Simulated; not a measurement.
Computed results, one entry a study.

```
NaYMo2, from a guessed structure to a relaxed one
1.0
     5.53833    0.00000    0.00000
     0.00000    5.53833    0.00000
     0.00000    0.00000    5.06826
Mo Y Na
4 2 2
Direct
  0.23448 0.26552 0.50000
  0.26552 0.76552 0.50000
  0.73448 0.23448 0.50000
  0.76552 0.73448 0.50000
  0.00000 0.50000 0.00000
  0.50000 0.00000 0.00000
  0.50000 0.50000 0.00000
  0.00000 0.00000 0.00000
# method: DFT, PBE, plane-wave PAW, files of the set soft_1, scalar-relativistic, no spin, cell and ions relaxed at zero pressure; PAW set soft_1
# program: unnamed code
# settings: cutoff 420 eV, 4×4×6 k-mesh, Fermi-Dirac occupations, smearing width 0.05 eV, PAW set soft 1
# cost: 1 run, 51 s in all on 4 threads of Intel Xeon Platinum 8559C (Emerald Rapids), shared host (the runs of this entry)
# notes: The runs have no spin, and magnetism wasn’t tested.
# space group, relaxed: P4/mbm
# conventional cell: a = 5.538, b = 5.538, c = 5.068 Å; α = 90.0°, β = 90.0°, γ = 90.0°
# volume per atom: 19.43 Å³ (guess 23.65)
```

[Logs are printed without paths, hosts, clocks, repeated set-up lines and the standing remarks that a program may print on its own settings, such as how far it seeks lower states.]

[Hosts, paths, dates, database ids (printed as entryN), source tags and the programs' standing remarks are cut or masked in the printed files.]
